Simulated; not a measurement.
# NaScSO: complex band structure

Aim: relax a made-up compound, NaScSO, and see how good a tunnel barrier it would be. It is built by putting S for part of the O in the NaScO2 structure of space group R-3m, with the volume rescaled by atomic radii. The parent structure comes from the Materials Project.

Calculated with an electronic-structure code; r2SCAN DFT, plane waves, PAW files, in the first sound run; inputs show where later runs differ.

The structure was built from a prototype and need not be the compound's stable phase.

### Step 1. Set-up

The structure is trigonal, space group R3m (No. 160). Conventional cell: a = 3.285 Å, b = 3.285 Å, c = 16.793 Å, α = 90.00°, β = 90.00°, γ = 120.00°. Nearest to Na lie 3 S at 2.51 Å and 3 O at 2.51 Å. Nearest to Sc lie 3 O at 2.22 Å and 3 S at 2.22 Å. Nearest to S lie 3 Sc at 2.22 Å and 3 Na at 2.51 Å. O has 3 Sc at 2.22 Å and 3 Na at 2.51 Å nearest. It derives from NaScO2. S for part of the O in the NaScO2 structure of space group R-3m. Farther neighbours and most contacts between anions are not listed.

### Step 2. Relaxing the new crystal

The substituted atoms don't fit the parent's cell, so cell and atoms relax together. A small smearing keeps the run stable in case the gap closes on the way.

Contents of input.yaml:

```yaml
crystal:
  lattice:
    - [1.6424071026, 0.9482441828, 5.5976009235]
    - [-1.6424071026, 0.9482441828, 5.5976009235]
    - [0.0, -1.8964883656, 5.5976009235]
  atoms:
    - { symbol: Na, position: [0.5, 0.5, 0.5] }
    - { symbol: Sc, position: [0.0, 0.0, 0.0] }
    - { symbol: S, position: [0.73536121, 0.73536121, 0.73536121] }
    - { symbol: O, position: [0.26463879, 0.26463879, 0.26463879] }
kpoints:
  mp_grid: { grid: [8, 8, 8] }
scf:
  occupations: { method: gaussian, width: 0.03 }
hamiltonian:
  xc: r2scan
output:
  forces: true
  stress: true
relax:
  f_tol: 0.02
  max_steps: 60
  cell: {}
```

On the command line:

```sh
$ dft run input.yaml --threads 2 --pin off --max-ram 4096MiB --backend cpu --events-out ev --progress --plain --runs-dir out
```

Numbers of over 12 decimals in the logs are rounded to 6 here.

Output:

```text
basis.fft_grid_basis auto: the FFT boxes are laid along the combinations [[1, 0, -1], [0, 1, -1], [0, 0, 1]] of the cell's own vectors, 3.285, 3.285 and 5.910 Å long. The dense box has 24×24×45 points. Along the cell's own vectors, as sized, it would have 45×45×45, 3.52 times as many. Of the 6 symmetry operations that the crystal satisfies within crystal.symmetry.tolerance (time reversal apart; of a slab, those that  [...]
Engine: dft, aarch64-unknown-linux-gnu
Pseudopotentials: kind: paw
Pseudopotential: Na, paw, valence charge 9, recommended cutoff 500 eV (meta_gga), Na.paw
Pseudopotential: Sc, paw, valence charge 11, recommended cutoff 500 eV (meta_gga), Sc.paw
Pseudopotential: S, paw, valence charge 6, recommended cutoff 500 eV (meta_gga), S.paw
Pseudopotential: O, paw, valence charge 6, recommended cutoff 500 eV (meta_gga), O.paw
Functional definition: r2SCAN
  parameter k0 = 0.174
  parameter k1 = 0.065
  parameter a1 = 4.9479
  exchange = r2scan_x(k0 = k0, k1 = k1, a1 = a1)
  correlation = r2scan_c
Crystal: 4 atoms, lattice volume = 52.306 Å³
Basis set: ecut = 500 eV, 1311 PW (Γ), FFT grids on a1−a3, a2−a3, a3, exchange–correlation on 96×96×180 points (64 copies of the dense FFT grid, shifted against one another)
Bands: 20, of which v1, the nominal top of the filled ones, is band 16 counted from 1 (15 counted from 0)
Symmetry: 6 space group operations
Space group: R3m (ITA 160), of the structure as read, at distance tolerance 3.7e-5 Å
k-points: 65 of 512 (time reversal used)
Non-local potential: Na, projectors of the file, l = 0: 3, l = 1: 2, l = 2: 1
Non-local potential: Sc, projectors of the file, l = 0: 3, l = 1: 2, l = 2: 3, l = 3: 1
Non-local potential: S, projectors of the file, l = 0: 2, l = 1: 2, l = 2: 2
Non-local potential: O, projectors of the file, l = 0: 2, l = 1: 2, l = 2: 1
PAW form: soft (Blöchl's): semilocal exchange-correlation on the pseudo side does not see the compensation charge
PAW frozen core: Na, regenerated for the run's functional (the file was generated under x = pbe(κ = 0.804, μ = 0.219515), c = pbe(β = 0.066725))
PAW frozen core: Sc, regenerated for the run's functional (the file was generated under x = pbe(κ = 0.804, μ = 0.219515), c = pbe(β = 0.066725))
PAW frozen core: S, regenerated for the run's functional (the file was generated under x = pbe(κ = 0.804, μ = 0.219515), c = pbe(β = 0.066725))
PAW frozen core: O, regenerated for the run's functional (the file was generated under x = pbe(κ = 0.804, μ = 0.219515), c = pbe(β = 0.066725))
PAW one-centre angular grid: Na, 302 points (default); XC on 339 of its mesh's 2595 points in the sphere
PAW one-centre angular grid: Sc, 590 points (default); XC on 160 Gauss nodes
PAW one-centre angular grid: S, 302 points (default); XC on 160 Gauss nodes
PAW one-centre angular grid: O, 302 points (default); XC on 160 Gauss nodes
Initial density: superposition of atomic densities (neutral atoms: chi_scale 0, normalization atom), corrected by the library's trained network
Initial wavefunctions: pseudopotential atomic-orbital guess
Functional: x = r2scan, c = r2scan; τ floored in thin density (d = 2e-4 eV/Å³)
SCF iter   1: F=—  HF=-5108.529618 eV  |F-HF|=—  |Δ(HF+E_count)|=         —  Δρ=1.33e-2  dr2=1.23e-1  dr2_τ=1.06e-1  ethr=1.77e-3  ⟨swp⟩=6.1  Hψ=6606  notcnv=0
preconditioner: auto → none  [insulator: Δε(μ)=2.857 eV  Ē_g=19.134 eV  σ=0.030 eV  W_gap=1.00  n_scr=16 (ndim 8)  ℏωp=27.2 eV  f_vac=0.008  D(μ)=0.00/eV (n_scr^D=0)  ε∞_Penn≈3.0]
SCF iter   2: F=—  HF=-5108.649191 eV  |F-HF|=—  |Δ(HF+E_count)|=   1.20e-1  Δρ=1.30e-2  dr2=9.04e-2  dr2_τ=1.17e-2  ethr=3.83e-4  ⟨swp⟩=3.0  Hψ=3132  notcnv=0
SCF iter   3: F=—  HF=-5108.631393 eV  |F-HF|=—  |Δ(HF+E_count)|=   1.78e-2  Δρ=3.18e-3  dr2=4.15e-3  dr2_τ=4.14e-4  ethr=2.82e-4  ⟨swp⟩=2.1  Hψ=2073  notcnv=0
SCF iter   4: F=—  HF=-5108.631435 eV  |F-HF|=—  |Δ(HF+E_count)|=   4.13e-5  Δρ=1.44e-3  dr2=5.27e-4  dr2_τ=9.08e-5  ethr=1.30e-5  ⟨swp⟩=2.2  Hψ=2166  notcnv=0
SCF iter   5: F=—  HF=-5108.631529 eV  |F-HF|=—  |Δ(HF+E_count)|=   9.42e-5  Δρ=4.31e-4  dr2=6.87e-5  dr2_τ=9.50e-6  ethr=1.65e-6  ⟨swp⟩=2.0  Hψ=1730  notcnv=0
SCF iter   6: F=—  HF=-5108.631537 eV  |F-HF|=—  |Δ(HF+E_count)|=   8.18e-6  Δρ=1.20e-4  dr2=3.13e-6  dr2_τ=5.23e-7  ethr=2.15e-7  ⟨swp⟩=2.0  Hψ=1680  notcnv=0
SCF iter   7: F=—  HF=-5108.631540 eV  |F-HF|=—  |Δ(HF+E_count)|=   2.59e-6  Δρ=3.48e-5  dr2=2.84e-7  dr2_τ=4.19e-8  ethr=9.78e-9  ⟨swp⟩=2.9  Hψ=2564  notcnv=0
SCF iter   8: F=-5108.631540 eV  HF=-5108.631540 eV  |F-HF|=1.27e-8  |Δ(HF+E_count)|=   1.19e-7  Δρ=6.28e-6  dr2=2.32e-8  dr2_τ=1.56e-9  ethr=3.13e-10  ⟨swp⟩=4.9  Hψ=4334  notcnv=0
SCF 1 converged in 8 iterations: F = -5108.631540 eV  dr2 = 2.32e-8
  greatest PAW one-centre occupation: 1.000 electrons in one spin orbital (limit 2), on the Na atom at site 0 (counted from 0), in its partial waves of l = 0
relax step   1: F+E_penalty+E_count = -5108.63153981 eV  Δ(F+E_penalty+E_count) = +0.000e0 eV  max|allowed force component| = 7.886e0 eV/Å  Δτ_max = 0.0000 Å  P = +33.113 GPa  Ω = 52.306 Å³  (8 SCF iters, dr2 threshold 1.00e-7 eV, accepted)
Crystal: 4 atoms, lattice volume = 56.754 Å³
Basis set: ecut = 500 eV, 1443 PW (Γ), FFT grids on a1−a3, a2−a3, a3, exchange–correlation on 96×96×180 points (64 copies of the dense FFT grid, shifted against one another)
Initial density: handed on by an earlier stage of this run
Initial wavefunctions: those handed on with the density
iter 1 solved again at ethr=1.07e-3 eV; its pass at ethr=3.10e-3 eV (dr2=3.42e-1 eV) is discarded
SCF iter   1: F=—  HF=-5110.072472 eV  |F-HF|=—  |Δ(HF+E_count)|=         —  Δρ=2.47e-2  dr2=3.47e-1  dr2_τ=2.87e0  ethr=1.07e-3  ⟨swp⟩=1.0  Hψ=8530  notcnv=0
automatic band count: iteration 1 solves 19 bands in place of 20: the levels show a gap, and the empty bands left out lie too high to hold charge; the band table lists the bands solved (type scf.n_extra_bands for more)
preconditioner: auto → none  [insulator: Δε(μ)=2.198 eV  Ē_g=9.836 eV  σ=0.030 eV  W_gap=1.00  n_scr=16 (ndim 8)  ℏωp=19.7 eV  f_vac=0.006  D(μ)=0.00/eV (n_scr^D=0)  ε∞_Penn≈5.0]
SCF iter   2: F=—  HF=-5110.519741 eV  |F-HF|=—  |Δ(HF+E_count)|=   4.47e-1  Δρ=1.71e-2  dr2=1.76e-1  dr2_τ=2.02e-2  ethr=1.07e-3  ⟨swp⟩=3.0  Hψ=2530  notcnv=0
SCF iter   3: F=—  HF=-5110.484939 eV  |F-HF|=—  |Δ(HF+E_count)|=   3.48e-2  Δρ=7.72e-3  dr2=1.81e-2  dr2_τ=3.12e-3  ethr=5.49e-4  ⟨swp⟩=2.0  Hψ=2273  notcnv=0
SCF iter   4: F=—  HF=-5110.486213 eV  |F-HF|=—  |Δ(HF+E_count)|=   1.27e-3  Δρ=2.97e-3  dr2=1.95e-3  dr2_τ=4.12e-4  ethr=5.65e-5  ⟨swp⟩=2.0  Hψ=1800  notcnv=0
[...]
SCF iter   1: F=—  HF=-5110.554381 eV  |F-HF|=—  |Δ(HF+E_count)|=         —  Δρ=5.58e-3  dr2=1.96e-2  dr2_τ=1.96e-1  ethr=6.00e-5  ⟨swp⟩=1.0  Hψ=8363  notcnv=0
automatic band count: iteration 1 solves 19 bands in place of 20: the levels show a gap, and the empty bands left out lie too high to hold charge; the band table lists the bands solved (type scf.n_extra_bands for more)
preconditioner: auto → none  [insulator: Δε(μ)=1.993 eV  Ē_g=9.583 eV  σ=0.030 eV  W_gap=1.00  n_scr=16 (ndim 8)  ℏωp=19.3 eV  f_vac=0.010  D(μ)=0.00/eV (n_scr^D=0)  ε∞_Penn≈5.0]
SCF iter   2: F=—  HF=-5110.661869 eV  |F-HF|=—  |Δ(HF+E_count)|=   1.07e-1  Δρ=4.34e-3  dr2=1.66e-2  dr2_τ=1.15e-3  ethr=6.00e-5  ⟨swp⟩=2.4  Hψ=2442  notcnv=0
SCF iter   3: F=—  HF=-5110.658707 eV  |F-HF|=—  |Δ(HF+E_count)|=   3.16e-3  Δρ=1.87e-3  dr2=1.10e-3  dr2_τ=1.89e-4  ethr=5.20e-5  ⟨swp⟩=2.0  Hψ=1820  notcnv=0
SCF iter   4: F=—  HF=-5110.659065 eV  |F-HF|=—  |Δ(HF+E_count)|=   3.59e-4  Δρ=6.09e-4  dr2=1.21e-4  dr2_τ=1.53e-5  ethr=3.44e-6  ⟨swp⟩=2.0  Hψ=1902  notcnv=0
SCF iter   5: F=—  HF=-5110.659123 eV  |F-HF|=—  |Δ(HF+E_count)|=   5.82e-5  Δρ=1.88e-4  dr2=1.17e-5  dr2_τ=8.96e-7  ethr=3.77e-7  ⟨swp⟩=2.0  Hψ=1668  notcnv=0
SCF iter   6: F=—  HF=-5110.659128 eV  |F-HF|=—  |Δ(HF+E_count)|=   5.06e-6  Δρ=4.22e-5  dr2=1.35e-6  dr2_τ=1.01e-7  ethr=3.64e-8  ⟨swp⟩=2.0  Hψ=1755  notcnv=0
SCF iter   7: F=-5110.659128 eV  HF=-5110.659128 eV  |F-HF|=2.72e-8  |Δ(HF+E_count)|=   1.62e-7  Δρ=1.04e-5  dr2=4.89e-8  dr2_τ=5.12e-9  ethr=1.25e-9  ⟨swp⟩=4.2  Hψ=4041  notcnv=0
SCF 3 converged in 7 iterations: F = -5110.659128 eV  dr2 = 4.89e-8
relax step   3: F+E_penalty+E_count = -5110.65912807 eV  Δ(F+E_penalty+E_count) = -1.718e-1 eV  max|allowed force component| = 2.279e-1 eV/Å  Δτ_max = 0.0446 Å  P = +3.054 GPa  Ω = 59.440 Å³  energy of the carried Pulay correction = -2.640e-3 eV  (7 SCF iters, dr2 threshold 4.00e-7 eV, accepted)
[...]
relax step   4: F+E_penalty+E_count = -5110.68790457 eV  Δ(F+E_penalty+E_count) = -2.878e-2 eV  max|allowed force component| = 8.267e-2 eV/Å  Δτ_max = 0.0369 Å  P = -0.287 GPa  Ω = 62.021 Å³  energy of the carried Pulay correction = -3.515e-3 eV  (7 SCF iters, dr2 threshold 4.00e-7 eV, accepted)
[...]
relax step   5: F+E_penalty+E_count = -5110.68951691 eV  Δ(F+E_penalty+E_count) = -1.612e-3 eV  max|allowed force component| = 3.386e-2 eV/Å  Δτ_max = 0.0035 Å  P = -0.100 GPa  Ω = 61.964 Å³  energy of the carried Pulay correction = -3.496e-3 eV  (5 SCF iters, dr2 threshold 4.00e-7 eV, accepted)
[...]
relax step   6: F+E_penalty+E_count = -5110.68964717 eV  Δ(F+E_penalty+E_count) = -1.303e-4 eV  max|allowed force component| = 2.103e-2 eV/Å  Δτ_max = 0.0059 Å  P = -0.056 GPa  Ω = 62.013 Å³  energy of the carried Pulay correction = -3.512e-3 eV  (6 SCF iters, dr2 threshold 7.17e-8 eV, accepted)
[...]
relax step   7: F+E_penalty+E_count = -5110.68968654 eV  Δ(F+E_penalty+E_count) = -3.937e-5 eV  max|allowed force component| = 9.504e-3 eV/Å  Δτ_max = 0.0019 Å  P = -0.000 GPa  Ω = 61.981 Å³  energy of the carried Pulay correction = -3.502e-3 eV  (5 SCF iters, dr2 threshold 2.76e-8 eV, accepted)
[...]
relax step   8: F+E_penalty+E_count = -5110.69422160 eV  Δ(F+E_penalty+E_count) = -4.535e-3 eV  max|allowed force component| = 8.848e-3 eV/Å  Δτ_max = 0.0000 Å  P = +0.046 GPa  Ω = 61.981 Å³  stress off target by 6.75e-2 GPa  SCF on the basis re-selected at this cell (its energy is not comparable with the rows above)  (9 SCF iters)
[...]
relax step   9: F+E_penalty+E_count = -5110.69421989 eV  Δ(F+E_penalty+E_count) = +1.702e-6 eV  max|allowed force component| = 6.930e-4 eV/Å  Δτ_max = 0.0008 Å  P = +0.003 GPa  Ω = 62.019 Å³  energy of the carried Pulay correction = -1.277e-5 eV  (5 SCF iters, dr2 threshold 1.14e-8 eV, accepted)
iter 1 solved again at ethr=6.65e-8 eV; its pass at ethr=3.10e-3 eV (dr2=2.13e-5 eV) is discarded
SCF iter   1: F=—  HF=-5110.694229 eV  |F-HF|=—  |Δ(HF+E_count)|=         —  Δρ=3.31e-5  dr2=1.51e-8  dr2_τ=1.63e-9  ethr=6.65e-8  ⟨swp⟩=3.8  Hψ=9696  notcnv=0
preconditioner: auto → none  [insulator: Δε(μ)=2.189 eV  Ē_g=9.752 eV  σ=0.030 eV  W_gap=1.00  n_scr=16 (ndim 8)  ℏωp=18.9 eV  f_vac=0.015  D(μ)=0.00/eV (n_scr^D=0)  ε∞_Penn≈4.7]
SCF iter   2: F=—  HF=-5110.694234 eV  |F-HF|=—  |Δ(HF+E_count)|=   5.46e-6  Δρ=1.66e-5  dr2=4.37e-9  dr2_τ=7.87e-8  ethr=4.71e-11  ⟨swp⟩=2.3  Hψ=2221  notcnv=0
SCF iter   3: F=—  HF=-5110.694235 eV  |F-HF|=—  |Δ(HF+E_count)|=   8.46e-7  Δρ=5.61e-6  dr2=4.59e-9  dr2_τ=8.18e-9  ethr=1.37e-11  ⟨swp⟩=2.0  Hψ=2166  notcnv=0
SCF iter   4: F=—  HF=-5110.694235 eV  |F-HF|=—  |Δ(HF+E_count)|=   9.93e-8  Δρ=5.74e-7  dr2=5.80e-11  dr2_τ=6.11e-11  ethr=1.37e-11  ⟨swp⟩=2.0  Hψ=1779  notcnv=0
SCF iter   5: F=-5110.694235 eV  HF=-5110.694235 eV  |F-HF|=7.28e-12  |Δ(HF+E_count)|=   1.13e-9  Δρ=1.68e-7  dr2=1.94e-11  dr2_τ=2.13e-12  ethr=1.00e-12  ⟨swp⟩=4.1  Hψ=4102  notcnv=0
SCF 10 converged in 5 iterations: F = -5110.694235 eV  dr2 = 1.94e-11
relax step  10: F+E_penalty+E_count = -5110.69423501 eV  Δ(F+E_penalty+E_count) = -1.512e-5 eV  max|allowed force component| = 8.166e-4 eV/Å  Δτ_max = 0.0000 Å  P = +0.003 GPa  Ω = 62.019 Å³  stress off target by 5.81e-3 GPa  SCF on the basis re-selected at this cell (its energy is not comparable with the rows above)  (5 SCF iters)
basis re-selected at this cell: Δ(F+E_penalty+E_count) = -1.512e-5 eV, ΔP = -0.000 GPa vs the last step (what re-selecting the basis moved, of the pressure what is left beyond the Pulay correction that the steps carried, after the strain that the cell walked since its last selection, with what the two solves' SCF thresholds leave and, on support functions, any second-order correction that the steps lacked; it is no m [...]
SCF converged after 5 iterations
Free energy (F): -5110.694235 eV
Harris-Foulkes:  -5110.694235 eV  (|F-HF|=7.28e-12)
Internal energy: -5110.694235 eV  (E = F + TS)
E sigma→0 (E₀):  -5110.694235 eV
Fermi energy:    8.559678 eV
--- Per-component energies (eV) ---
  E_band       = -382.868283
  E_kinetic    = 668.831896
  E_local      = -2521.135817  (includes V_loc(G=0)·N_el)
  E_nonlocal   = 269.603328
  E_hartree    = 895.466448
  E_xc         = -306.422465
  E_vxc        = -403.033755  (∫ρ·V_xc dr)
  E_paw        = -1999.636362  (= ΣΔE_a)
  E_vpaw       = -213.786781  (= ΣTr[D̂ρ^β])
  E_aug_tail   = 0.000976  (compensation charges beyond the density's cutoff)
  E_vtau       = 25.719053  (kinetic-family band-sum trace: ∫τ·v_τ [+ j·A + Jᵃ·Aᵃ] dr)
  E_ewald      = -2116.995772
  E_core_change = -0.406467  (= ΣΔE_core)
  E_smearing   = -0.000000  (= −TS)
  E_closure    = -0.000000  (closes the sum)
  Σ components = -5110.694235   (vs F -5110.694235, Δ=0.00e0)
--- Forces (eV/Å), atoms counted from 1 ---
  atom   1  Na     0.00000000     0.00000000    -0.00007209
  atom   2  Sc     0.00000000    -0.00000000     0.00081583
  atom   3  S      0.00000000    -0.00000000    -0.00038334
  atom   4  O     -0.00000000     0.00000000    -0.00036358
  max |Σ_I F_I| component: 3.17e-6 eV/Å
--- Stress (GPa, compression-positive) ---
        0.001322       0.000000      -0.000000
        0.000000       0.001322      -0.000000
       -0.000000      -0.000000       0.005809
  P = ⅓ Tr σ = 0.0028 GPa (0.028 kbar)
--- Relaxed structure (8 steps of the walk, 8 accepted, 2 SCFs on fresh bases) ---
  F+E_penalty+E_count = -5110.69423501 eV   max|allowed force component| = 8.166e-4 eV/Å   (the final SCF, on the basis selected at the relaxed cell)
  cell:  # Å, volume = 62.0189 Å³
    - [1.716339, 0.990929, 6.077534]
    - [-1.716339, 0.990929, 6.077534]
    - [0, -1.981858, 6.077534]
  atoms:
    - { symbol: Na, position: [0.508144, 0.508144, 0.508144] }
    - { symbol: Sc, position: [-0.014012, -0.014012, -0.014012] }
    - { symbol: S, position: [0.739344, 0.739344, 0.739344] }
    - { symbol: O, position: [0.266525, 0.266525, 0.266525] }
```

Wall time 85 s (2 threads of Arm Neoverse V1, shared host); peak memory 0.59 GiB.

Step by step:

| step | energy less that of the first step (eV) | largest force component (eV/Å) | pressure (GPa) | volume (Å³) |
| --- | --- | --- | --- | --- |
| 1 | 0.0000 | 7.8860 | 33.11 | 52.31 |
| 2 | -1.8558 | 1.5303 | 9.59 | 56.75 |
| 3 | -2.0276 | 0.2279 | 3.05 | 59.44 |
| 4 | -2.0564 | 0.0827 | -0.29 | 62.02 |
| 5 | -2.0580 | 0.0339 | -0.10 | 61.96 |
| 6 | -2.0581 | 0.0210 | -0.06 | 62.01 |
| 7 | -2.0581 | 0.0095 | 0.00 | 61.98 |
| 8* | -2.0627 | 0.0088 | 0.05 | 61.98 |
| 9 | -2.0627 | 0.0007 | 0.00 | 62.02 |
| 10* | -2.0627 | 0.0008 | 0.00 | 62.02 |

Relaxation steps marked * repeat the geometry before them on a plane-wave basis chosen anew for their cell, so energy and pressure can jump there.

The run keeps the 6 symmetry operations that it works with, so distortions that break them were not tested.

| conventional cell, symmetrised | before | after | change |
| --- | --- | --- | --- |
| a (Å) | 3.285 | 3.433 | +4.5 % |
| b (Å) | 3.285 | 3.433 | +4.5 % |
| c (Å) | 16.793 | 18.233 | +8.6 % |
| volume (Å³/atom) | 13.08 | 15.50 | +18.6 % |

The atoms that moved most (Å, as changes of fractional coordinates times the final cell):

| atom | dx | dy | dz | length |
| --- | --- | --- | --- | --- |
| Sc2 | 0.000 | 0.000 | -0.255 | 0.255 |
| Na1 | 0.000 | 0.000 | 0.148 | 0.148 |
| S3 | 0.000 | 0.000 | 0.073 | 0.073 |
| O4 | 0.000 | 0.000 | 0.034 | 0.034 |

Numbers from this step:

| Quantity | Value |
| --- | --- |
| free energy | -5110.6942 eV |
| Fermi energy | 8.560 eV |
| pressure | 0.002817 GPa |

The largest force component on a free atom ends at 8.2e-4 eV/Å.

(Part 1 of 3 ends here.)

[Logs are printed without paths, hosts, clocks, repeated set-up lines and the standing remarks that a program may print on its own settings, such as how far it seeks lower states.]

[Hosts, paths, dates, database ids (printed as entryN), source tags and the programs' standing remarks are cut or masked in the printed files.]
